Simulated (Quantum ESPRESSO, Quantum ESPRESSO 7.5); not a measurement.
**puckered GeS, 1 layer, stepped through biaxial strain**

Aim: how the results for puckered GeS, 1 layer change with biaxial strain.

Program: Quantum ESPRESSO 7.5. Level of theory: plane-wave DFT, PBE, GBRV ultrasoft pseudopotentials. Results are calculated unless marked as measured.

## Step 1: The starting structure

The cell holds 4 atoms: 2 Ge and 2 S. Cell: a = 4.470 Å, b = 3.670 Å, c = 17.440 Å, α = 90.0°, β = 90.0°, γ = 90.0°. It derives from GeS. Vacuum lies along c.

Set-up: Cell and atoms are first relaxed; each strained cell is then held and the atoms relax in it. A periodic run with 15 Å of vacuum in the starting cell gives the vacuum levels, and bands follow along a path.

Members -2, -1, 0, 1 and 2 took the same steps and show in the table alone.

## Step 2: Variable-cell relaxation of the reference

What the set-up leaves free in this member is relaxed.

Input file ref.relax.in:

```
&control
  prefix = 'ref.relax'
  outdir = './out'
  pseudo_dir = './pseudo'
  nstep = 80
  forc_conv_thr = 0.0004
  calculation = 'vc-relax'
  etot_conv_thr = 1e-06
/
&system
  ibrav = 0
  nat = 4
  ntyp = 2
  ecutwfc = 50
  ecutrho = 250
  occupations = 'smearing'
  smearing = 'fd'
  degauss = 0.004
/
&electrons
  conv_thr = 1e-09
  mixing_beta = 0.4
  electron_maxstep = 120
  mixing_mode = 'plain'
/
&ions
/
&cell
  cell_dofree = '2Dxy'
  press_conv_thr = 0.3
/
ATOMIC_SPECIES
  Ge  72.6300  ge_pbe_v1.4.uspp.F.UPF
  S   32.0600  s_pbe_v1.4.uspp.F.UPF
CELL_PARAMETERS angstrom
  4.47000000000000 0.00000000000000 0.00000000000000
  0.00000000000000 3.67000000000000 0.00000000000000
  0.00000000000000 0.00000000000000 17.44000000000000
ATOMIC_POSITIONS crystal
  Ge  0.060000000000 0.000000000000 0.430045871560
  S   0.440000000000 0.500000000000 0.435779816514
  S   0.940000000000 0.000000000000 0.564220183486
  Ge  0.560000000000 0.500000000000 0.569954128440
K_POINTS automatic
  8 8 1 0 0 0
```

Run with:

```sh
OMP_NUM_THREADS=1 mpirun -n 4 pw.x -nk 4 -in ref.relax.in > ref.relax.out
```

Log:

```text
Program PWSCF v.7.5 starts
[citation notice left out]

     Parallel version (MPI & OpenMP), running on       4 processor cores
     Number of MPI processes:                 4
     Threads/MPI process:                     1

     MPI processes distributed on     1 nodes
[...]
Current dimensions of program PWSCF are:
     Max number of different atomic species (ntypx) = 10
     Max number of k-points (npk) =  40000
     Max angular momentum in pseudopotentials (lmaxx) =  4
     Message from routine setup:
     using ibrav=0 with symmetry is DISCOURAGED, use correct ibrav instead

     K-points division:     npool     =       4
     Subspace diagonalization in iterative solution of the eigenvalue problem:
     a serial algorithm will be used

     G-vector sticks info
     --------------------
     sticks:   dense  smooth     PW     G-vecs:    dense   smooth      PW
     Sum        1165     933    281               128885    92213   14713

     Using Slab Decomposition

     bravais-lattice index     =            0
     lattice parameter (alat)  =       8.4471  a.u.
     unit-cell volume          =    1930.7083 (a.u.)^3
     number of atoms/cell      =            4
     number of atomic types    =            2
     number of electrons       =        40.00
     number of Kohn-Sham states=           24
     kinetic-energy cutoff     =      50.0000  Ry
     charge density cutoff     =     250.0000  Ry
     scf convergence threshold =      1.0E-09
     mixing beta               =       0.4000
     number of iterations used =            8  plain     mixing
     energy convergence thresh.=      1.0E-06
     force convergence thresh. =      4.0E-04
     press convergence thresh. =      3.0E-01
     Exchange-correlation=  SLA  PW   PBX  PBC
                           (   1   4   3   4   0   0   0)
     nstep                     =           80

     celldm(1)=   8.447076  celldm(2)=   0.000000  celldm(3)=   0.000000
     celldm(4)=   0.000000  celldm(5)=   0.000000  celldm(6)=   0.000000

     crystal axes: (cart. coord. in units of alat)
               a(1) = (   1.000000   0.000000   0.000000 )
               a(2) = (   0.000000   0.821029   0.000000 )
               a(3) = (   0.000000   0.000000   3.901566 )

     reciprocal axes: (cart. coord. in units 2 pi/alat)
               b(1) = (  1.000000  0.000000  0.000000 )
               b(2) = (  0.000000  1.217984  0.000000 )
               b(3) = (  0.000000  0.000000  0.256307 )

     PseudoPot. # 1 for Ge read from file:
     ./pseudo/ge_pbe_v1.4.uspp.F.UPF
     Pseudo is Ultrasoft + core correction, Zval = 14.0
     Generated by new atomic code, or converted to UPF format
     Using radial grid of  873 points,  6 beta functions with:
                l(1) =   0
                l(2) =   0
                l(3) =   1
                l(4) =   1
                l(5) =   2
                l(6) =   2
     Q(r) pseudized with  8 coefficients,  rinner =    1.400   1.400   1.400
                                                       1.400   1.400

     PseudoPot. # 2 for S  read from file:
     ./pseudo/s_pbe_v1.4.uspp.F.UPF
     Pseudo is Ultrasoft + core correction, Zval =  6.0
     Generated by new atomic code, or converted to UPF format
     Using radial grid of  907 points,  6 beta functions with:
                l(1) =   0
                l(2) =   0
                l(3) =   1
                l(4) =   1
                l(5) =   2
                l(6) =   2
     Q(r) pseudized with  8 coefficients,  rinner =    1.300   1.300   1.300
                                                       1.300   1.300

     atomic species   valence    mass     pseudopotential
     Ge               14.00    72.63000     Ge( 1.00)
     S                 6.00    32.06000     S ( 1.00)

      4 Sym. Ops. (no inversion) found ( 2 have fractional translation)

   Cartesian axes

     site n.     atom                  positions (alat units)
         1        Ge     tau(   1) = (   0.0600000   0.0000000   1.6778523  )
         2        S      tau(   2) = (   0.4400000   0.4105145   1.7002237  )
         3        S      tau(   3) = (   0.9400000   0.0000000   2.2013423  )
         4        Ge     tau(   4) = (   0.5600000   0.4105145   2.2237136  )

     number of k points=    25  Fermi-Dirac smearing, width (Ry)=  0.0040
                       cart. coord. in units 2pi/alat
        k(    1) = (   0.0000000   0.0000000   0.0000000), wk =   0.0312500
        k(    2) = (   0.0000000   0.1522480   0.0000000), wk =   0.0625000
        k(    3) = (   0.0000000   0.3044959   0.0000000), wk =   0.0625000
        k(    4) = (   0.0000000   0.4567439   0.0000000), wk =   0.0625000
        k(    5) = (   0.0000000  -0.6089918   0.0000000), wk =   0.0312500
        k(    6) = (   0.1250000   0.0000000   0.0000000), wk =   0.0625000
        k(    7) = (   0.1250000   0.1522480   0.0000000), wk =   0.1250000
        k(    8) = (   0.1250000   0.3044959   0.0000000), wk =   0.1250000
        k(    9) = (   0.1250000   0.4567439   0.0000000), wk =   0.1250000
        k(   10) = (   0.1250000  -0.6089918   0.0000000), wk =   0.0625000
[...]
k(   25) = (  -0.5000000  -0.6089918   0.0000000), wk =   0.0312500

     Dense  grid:   128885 G-vectors     FFT dimensions: (  48,  36, 180)

     Smooth grid:    92213 G-vectors     FFT dimensions: (  40,  32, 150)

     Estimated max dynamical RAM per process >     229.67 MB

     Estimated total dynamical RAM >     824.30 MB

     Initial potential from superposition of free atoms

     starting charge      39.9982, renormalised to      40.0000

     negative rho (up, down):  1.750E-04 0.000E+00
     Starting wfcs are   26 randomized atomic wfcs

     total cpu time spent up to now is        2.3 secs

     per-process dynamical memory:   118.6 Mb

     Self-consistent Calculation

     iteration #  1     ecut=    50.00 Ry     beta= 0.40
     Davidson diagonalization with overlap
     ethr =  1.00E-02,  avg # of iterations =  2.5

     Threshold (ethr) on eigenvalues was too large:
     Diagonalizing with lowered threshold

     Davidson diagonalization with overlap
     ethr =  3.69E-04,  avg # of iterations =  2.0

     negative rho (up, down):  2.258E-04 0.000E+00

     total cpu time spent up to now is        8.7 secs

     total energy              =    -475.53684215 Ry
     estimated scf accuracy    <       0.14415072 Ry

     iteration #  2     ecut=    50.00 Ry     beta= 0.40
[...]
negative rho (up, down):  2.681E-04 0.000E+00

[...]
NEW-OLD atomic charge density approx. for the potential
     New effective cutoffs (rho, wfc):  250.52   50.16

     negative rho (up, down):  3.551E-04 0.000E+00

     total cpu time spent up to now is       80.2 secs

     per-process dynamical memory:   125.7 Mb

     Self-consistent Calculation

     iteration #  1     ecut=    50.00 Ry     beta= 0.40
     Davidson diagonalization with overlap
     ethr =  1.00E-06,  avg # of iterations =  4.6

     Threshold (ethr) on eigenvalues was too large:
     Diagonalizing with lowered threshold

     Davidson diagonalization with overlap
     ethr =  2.14E-08,  avg # of iterations =  4.5

     negative rho (up, down):  3.567E-04 0.000E+00

     total cpu time spent up to now is       90.0 secs

     total energy              =    -475.56572212 Ry
     estimated scf accuracy    <       0.00001069 Ry

[...]
iteration #  7     ecut=    50.00 Ry     beta= 0.40
[...]
negative rho (up, down):  3.592E-04 0.000E+00

[...]
End of self-consistent calculation

[...]
the Fermi energy is    -0.6929 ev

!    total energy              =    -475.56572338 Ry
     estimated scf accuracy    <          3.1E-11 Ry
     smearing contrib. (-TS)   =      -0.00000000 Ry
     internal energy E=F+TS    =    -475.56572338 Ry

     The total energy is F=E-TS. E is the sum of the following terms:
     one-electron contribution =   -1333.59879951 Ry
     hartree contribution      =     685.93720331 Ry
     xc contribution           =    -133.25742072 Ry
     ewald contribution        =     305.35329354 Ry

     convergence has been achieved in   7 iterations

     negative rho (up, down):  3.592E-04 0.000E+00

     Forces acting on atoms (cartesian axes, Ry/au):

     atom    1 type  1   force =     0.00315415    0.00000000   -0.00387778
     atom    2 type  2   force =    -0.00315415    0.00000000    0.00157360
     atom    3 type  2   force =    -0.00315415    0.00000000   -0.00157360
     atom    4 type  1   force =     0.00315415    0.00000000    0.00387778

     Total force =     0.008650     Total SCF correction =     0.000012

     Computing stress (Cartesian axis) and pressure

     negative rho (up, down):  3.592E-04 0.000E+00
          total   stress  (Ry/bohr**3)                   (kbar)     P=       -0.70
  -0.00001525   0.00000000   0.00000000           -2.24        0.00        0.00
   0.00000000  -0.00000385   0.00000000            0.00       -0.57        0.00
   0.00000000   0.00000000   0.00000479            0.00        0.00        0.70

     Energy error            =      2.3E-04 Ry
     Gradient error          =      3.9E-03 Ry/Bohr
     Cell gradient error     =      2.2E+00 kbar

     number of scf cycles    =   3
     number of bfgs steps    =   2

     enthalpy           old  =    -475.5654944398 Ry
     enthalpy           new  =    -475.5657233827 Ry

     CASE: enthalpy          _new < enthalpy          _old

     new trust radius        =       0.0163131257 bohr
     new conv_thr            =            9.7E-11 Ry

     new unit-cell volume =   1923.50107 a.u.^3 (   285.03345 Ang^3 )
     density =      1.21980 g/cm^3

CELL_PARAMETERS (angstrom)
   4.456899160   0.000000000   0.000000000
   0.000000000   3.667047555   0.000000000
   0.000000000   0.000000000  17.440000000

ATOMIC_POSITIONS (crystal)
Ge               0.0630286834        0.0000000000        0.4293490061
S                0.4369713166        0.5000000000        0.4359801957
S                0.9369713166        0.0000000000        0.5640198043
Ge               0.5630286834        0.5000000000        0.5706509939

[...]
NEW-OLD atomic charge density approx. for the potential
     New effective cutoffs (rho, wfc):  251.11   50.29

     negative rho (up, down):  3.515E-04 0.000E+00

     total cpu time spent up to now is      115.9 secs

     per-process dynamical memory:   125.7 Mb

[...]
!    total energy              =    -475.56594550 Ry
[...]
Total force =     0.006041     Total SCF correction =     0.000009
[...]
number of bfgs steps    =   3
[...]
new trust radius        =       0.0220808674 bohr
[...]
!    total energy              =    -475.56607670 Ry
[...]
Total force =     0.006600     Total SCF correction =     0.000022
[...]
number of bfgs steps    =   4
[...]
new trust radius        =       0.0085995465 bohr
[...]
!    total energy              =    -475.56612749 Ry
[...]
Total force =     0.006728     Total SCF correction =     0.000018
[...]
number of bfgs steps    =   5
[...]
WARNING: bfgs curvature condition failed, Theta= 0.997
     new trust radius        =       0.0128989029 bohr
[...]
!    total energy              =    -475.56621608 Ry
[...]
Total force =     0.006229     Total SCF correction =     0.000026
[...]
number of bfgs steps    =   6
[...]
new trust radius        =       0.0193482303 bohr
[...]
!    total energy              =    -475.56649190 Ry
[...]
Total force =     0.000078     Total SCF correction =     0.000005
[...]
number of bfgs steps    =  21
[...]
new trust radius        =       0.0108270096 bohr
[...]
!    total energy              =    -475.56649516 Ry
[...]
Total force =     0.000413     Total SCF correction =     0.000008
[...]
number of bfgs steps    =  22
[...]
new trust radius        =       0.0160601249 bohr
[...]
Self-consistent Calculation

     iteration #  1     ecut=    50.00 Ry     beta= 0.40
     Davidson diagonalization with overlap
     ethr =  1.00E-06,  avg # of iterations =  3.0

     Threshold (ethr) on eigenvalues was too large:
     Diagonalizing with lowered threshold

     Davidson diagonalization with overlap
     ethr =  1.70E-09,  avg # of iterations =  6.0

     negative rho (up, down):  3.555E-04 0.000E+00

     total cpu time spent up to now is      810.1 secs

     total energy              =    -475.56650044 Ry
     estimated scf accuracy    <       0.00000061 Ry

[...]
iteration #  6     ecut=    50.00 Ry     beta= 0.40
[...]
negative rho (up, down):  3.548E-04 0.000E+00

[...]
End of self-consistent calculation

          k = 0.0000 0.0000 0.0000 ( 11567 PWs)   bands (ev):

   -25.6689 -25.6624 -25.6619 -25.6589 -25.6321 -25.6235 -25.6180 -25.6139
   -25.6064 -25.6011 -15.4668 -13.7806  -9.0927  -6.4242  -5.6800  -4.9386
    -4.3302  -3.0015  -2.9994  -1.5901   0.3185   1.3929   1.9673   2.8684

          k = 0.0000 0.1527 0.0000 ( 11551 PWs)   bands (ev):

   -25.6676 -25.6630 -25.6606 -25.6595 -25.6316 -25.6236 -25.6185 -25.6148
   -25.6057 -25.6008 -15.3463 -13.7190  -9.1901  -6.7054  -5.5754  -4.9099
    -4.5326  -3.3504  -2.7515  -1.6631   0.4500   1.7058   2.0169   2.5748

          k = 0.0000 0.3054 0.0000 ( 11530 PWs)   bands (ev):

   -25.6665 -25.6655 -25.6588 -25.6568 -25.6302 -25.6243 -25.6197 -25.6171
   -25.6039 -25.6001 -15.0007 -13.5967  -9.4545  -7.5096  -5.2722  -5.0815
    -4.3659  -3.5540  -2.5453  -1.9208   0.6916   0.8367   2.0818   2.1338

          k = 0.0000 0.4581 0.0000 ( 11520 PWs)   bands (ev):

   -25.6681 -25.6680 -25.6552 -25.6534 -25.6285 -25.6254 -25.6206 -25.6194
   -25.6016 -25.5996 -14.4891 -13.6119  -9.6248  -8.5120  -5.0016  -4.8849
    -3.9527  -3.6033  -2.5020  -2.3229   0.1941   1.0193   1.3216   1.6384

          k = 0.0000-0.6108 0.0000 ( 11576 PWs)   bands (ev):

   -25.669
[key lines of the parts left out:]
total energy              =    -475.56650051 Ry
the Fermi energy is    -0.6759 ev
convergence has been achieved in   6 iterations
```

The job ended after 17 min (4 MPI ranks of Arm Neoverse V1, shared host; peak memory 0.95 GiB).

Step by step (22 of 29):

| step | energy less that of the first step (eV) | largest force (eV/Å) | volume (Å³) |
| --- | --- | --- | --- |
| 1 | 0.0000 | 0.1866 | 286.10 |
| 2 | -0.0027 | 0.1624 | 285.86 |
| 4 | -0.0088 | 0.0912 | 285.03 |
| 5 | -0.0106 | 0.0873 | 284.46 |
| 6 | -0.0113 | 0.0937 | 284.32 |
| 8 | -0.0141 | 0.0779 | 284.05 |
| 9 | -0.0155 | 0.0439 | 283.93 |
| 10 | -0.0157 | 0.0316 | 283.94 |
| 12 | -0.0159 | 0.0124 | 284.00 |
| 13 | -0.0159 | 0.0069 | 284.02 |
| 14 | -0.0160 | 0.0063 | 284.05 |
| 16 | -0.0160 | 0.0092 | 284.21 |
| 17 | -0.0160 | 0.0105 | 284.36 |
| 18 | -0.0161 | 0.0112 | 284.59 |
| 20 | -0.0162 | 0.0084 | 285.41 |
| 21 | -0.0162 | 0.0044 | 285.85 |
| 22 | -0.0162 | 0.0011 | 286.03 |
| 24 | -0.0164 | 0.0130 | 286.42 |
| 25 | -0.0165 | 0.0173 | 286.54 |
| 26 | -0.0166 | 0.0145 | 286.62 |
| 28 | -0.0166 | 0.0007 | 286.63 |
| 29 | -0.0167 | 0.0006 | 286.63 |

| cell as run | before | after | change |
| --- | --- | --- | --- |
| a (Å) | 4.470 | 4.515 | +1.0 % |
| b (Å) | 3.670 | 3.640 | -0.8 % |

The atoms that moved most (Å, along periodic axes as changes of fractional coordinates times the final cell, across vacuum about the mean position):

| atom | dx | dy | dz | length |
| --- | --- | --- | --- | --- |
| Ge1 | 0.037 | 0.000 | -0.065 | 0.074 |
| Ge4 | 0.037 | 0.000 | 0.065 | 0.074 |
| S2 | -0.037 | 0.000 | 0.061 | 0.071 |
| S3 | -0.037 | 0.000 | -0.061 | 0.071 |

The relaxed structure:

```cif
data_structure
_symmetry_space_group_name_H-M 'P 1'
_symmetry_Int_Tables_number 1
_cell_length_a 4.5146
_cell_length_b 3.6404
_cell_length_c 17.4400
_cell_angle_alpha 90.000
_cell_angle_beta 90.000
_cell_angle_gamma 90.000
_cell_volume 286.63
loop_
_atom_site_label
_atom_site_type_symbol
_atom_site_fract_x
_atom_site_fract_y
_atom_site_fract_z
_atom_site_occupancy
Ge1 Ge 0.06814 0.00000 0.42634 1
S2 S 0.43186 0.50000 0.43925 1
S3 S 0.93186 0.00000 0.56075 1
Ge4 Ge 0.56814 0.50000 0.57366 1
```

 The last row is no step: it is a fresh SCF in the final cell with a new plane-wave basis, -0 meV from the row before.

Numbers from this step:

| Property | Result |
| --- | --- |
| free energy | -6470.4122 eV |
| Fermi energy | -0.6946 eV |

(Part 1 of 7 ends here.)

[Logs are printed without paths, hosts, clocks, repeated set-up lines and the standing remarks that a program may print on its own settings, such as how far it seeks lower states.]

[Hosts, paths, dates, database ids (printed as entryN), source tags and the programs' standing remarks are cut or masked in the printed files.]

[Maps of the electrostatic potential energy from the unnamed code leave out the sawtooth potential of an applied field or a dipole correction, so their vacuum need not be flat; planar profiles and work functions include it.]
